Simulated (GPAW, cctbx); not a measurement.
# SnIr: what bonding does to one electron reflection, worked out

SnIr, P6_3/mmc (no. 194), a = 3.1652 Å, b = 3.1652 Å, c = 8.3700 Å, α = 90.00°, β = 90.00°, γ = 120.00°.

| atom | mult. | x | y | z |
| --- | --- | --- | --- | --- |
| Ir1 | 2 | 1/3 | 2/3 | 1/4 |
| Sn1 | 2 | 0 | 0 | 0 |

The structure was built from the NiAs structure type, with a starting volume within about 10 % of a database entry's, and then relaxed; it need not be the stable form.

A DFT run (GPAW, PBE, 450 eV, 8×8×3 k-points (along the axes of the calculation cell), Fermi–Dirac width 0.1 eV) gives the static X-ray structure factor of 002 as 52.900 e for the conventional cell; superposed free atoms give 52.511 e. **Problem.** Find the Fourier component V of the crystal potential and the two-beam extinction distance at 80 kV in both cases.

**1. Geometry**

The cell volume is Ω = 72.62 Å³ and d(002) = 4.1850 Å, so g = 1/d = 0.2389 Å⁻¹.

**2. The nuclei**

Electrons feel nuclei as well as electrons, so the nuclear charges are summed with the same phases.

Phase sums Σ exp(2πi h·x), turned so that the total is real and positive: Ir +2.000, Sn -2.000. Then F_Z = 77 × (+2.000) + 50 × (-2.000) = 54.00 e. The electron term has the same sign for this reflection.

**3. Mott–Bethe**

Poisson's equation, term by term, gives V = (e/4πε₀)(F_Z − F)/(πΩg²), with e/4πε₀ = 14.3996 V Å.

The prefactor is 14.3996 × 4.1850²/(π × 72.62) = 1.10546 V per electron. Free atoms: (54.00 − 52.511) × 1.10546 = 1.646 V. Crystal: (54.00 − 52.900) × 1.10546 = 1.216 V. F changes by +0.74 % and V by -26.1 %: the same 0.39 e is measured against F_Z − F = 1.5 e in place of F = 52.5 e.

**4. Extinction distance**

In the two-beam case ξ = 1/(λU) with U = 2γm₀eV/h², that is ξ = 150.41 V Å²/(γλV).

At 80 kV, λ = 0.04176 Å and γ = 1.1566. Free atoms: ξ = 1892 Å. Crystal: ξ = 2561 Å. The thickness fringes go as sin²(πt/ξ), so the two patterns slip by a quarter of a period when t|1/ξ₁ − 1/ξ₀| = 1/4, at t ≈ 181 nm. Thermal motion, absorption and many-beam coupling, left out here, change a real pattern.

**5. Answer**

V(002) is 1.22 V against 1.65 V, and ξ is 2561 against 1892 Å. Limits: static atoms, two beams.

Measured cost of the runs behind these results (SnIr), on shared hosts:

| program | run | level | atoms | k-mesh | cutoff | hardware | wall time |
| --- | --- | --- | --- | --- | --- | --- | --- |
| GPAW | relaxation | PBE | 4 | 6×6×3 | 570 eV | 4 MPI ranks of Arm Neoverse N1 | 4.1 min |
| GPAW | SCF and density | PBE | 4 | 8×8×3 | 450 eV | 4 MPI ranks of Arm Neoverse N1 | 20 s |
| cctbx | structure factors | – | – | – | – | 1 thread of Arm Neoverse N1 | 0.48 s |

Each time is that of one step. Some steps read the files of earlier runs, which need not all be listed here.
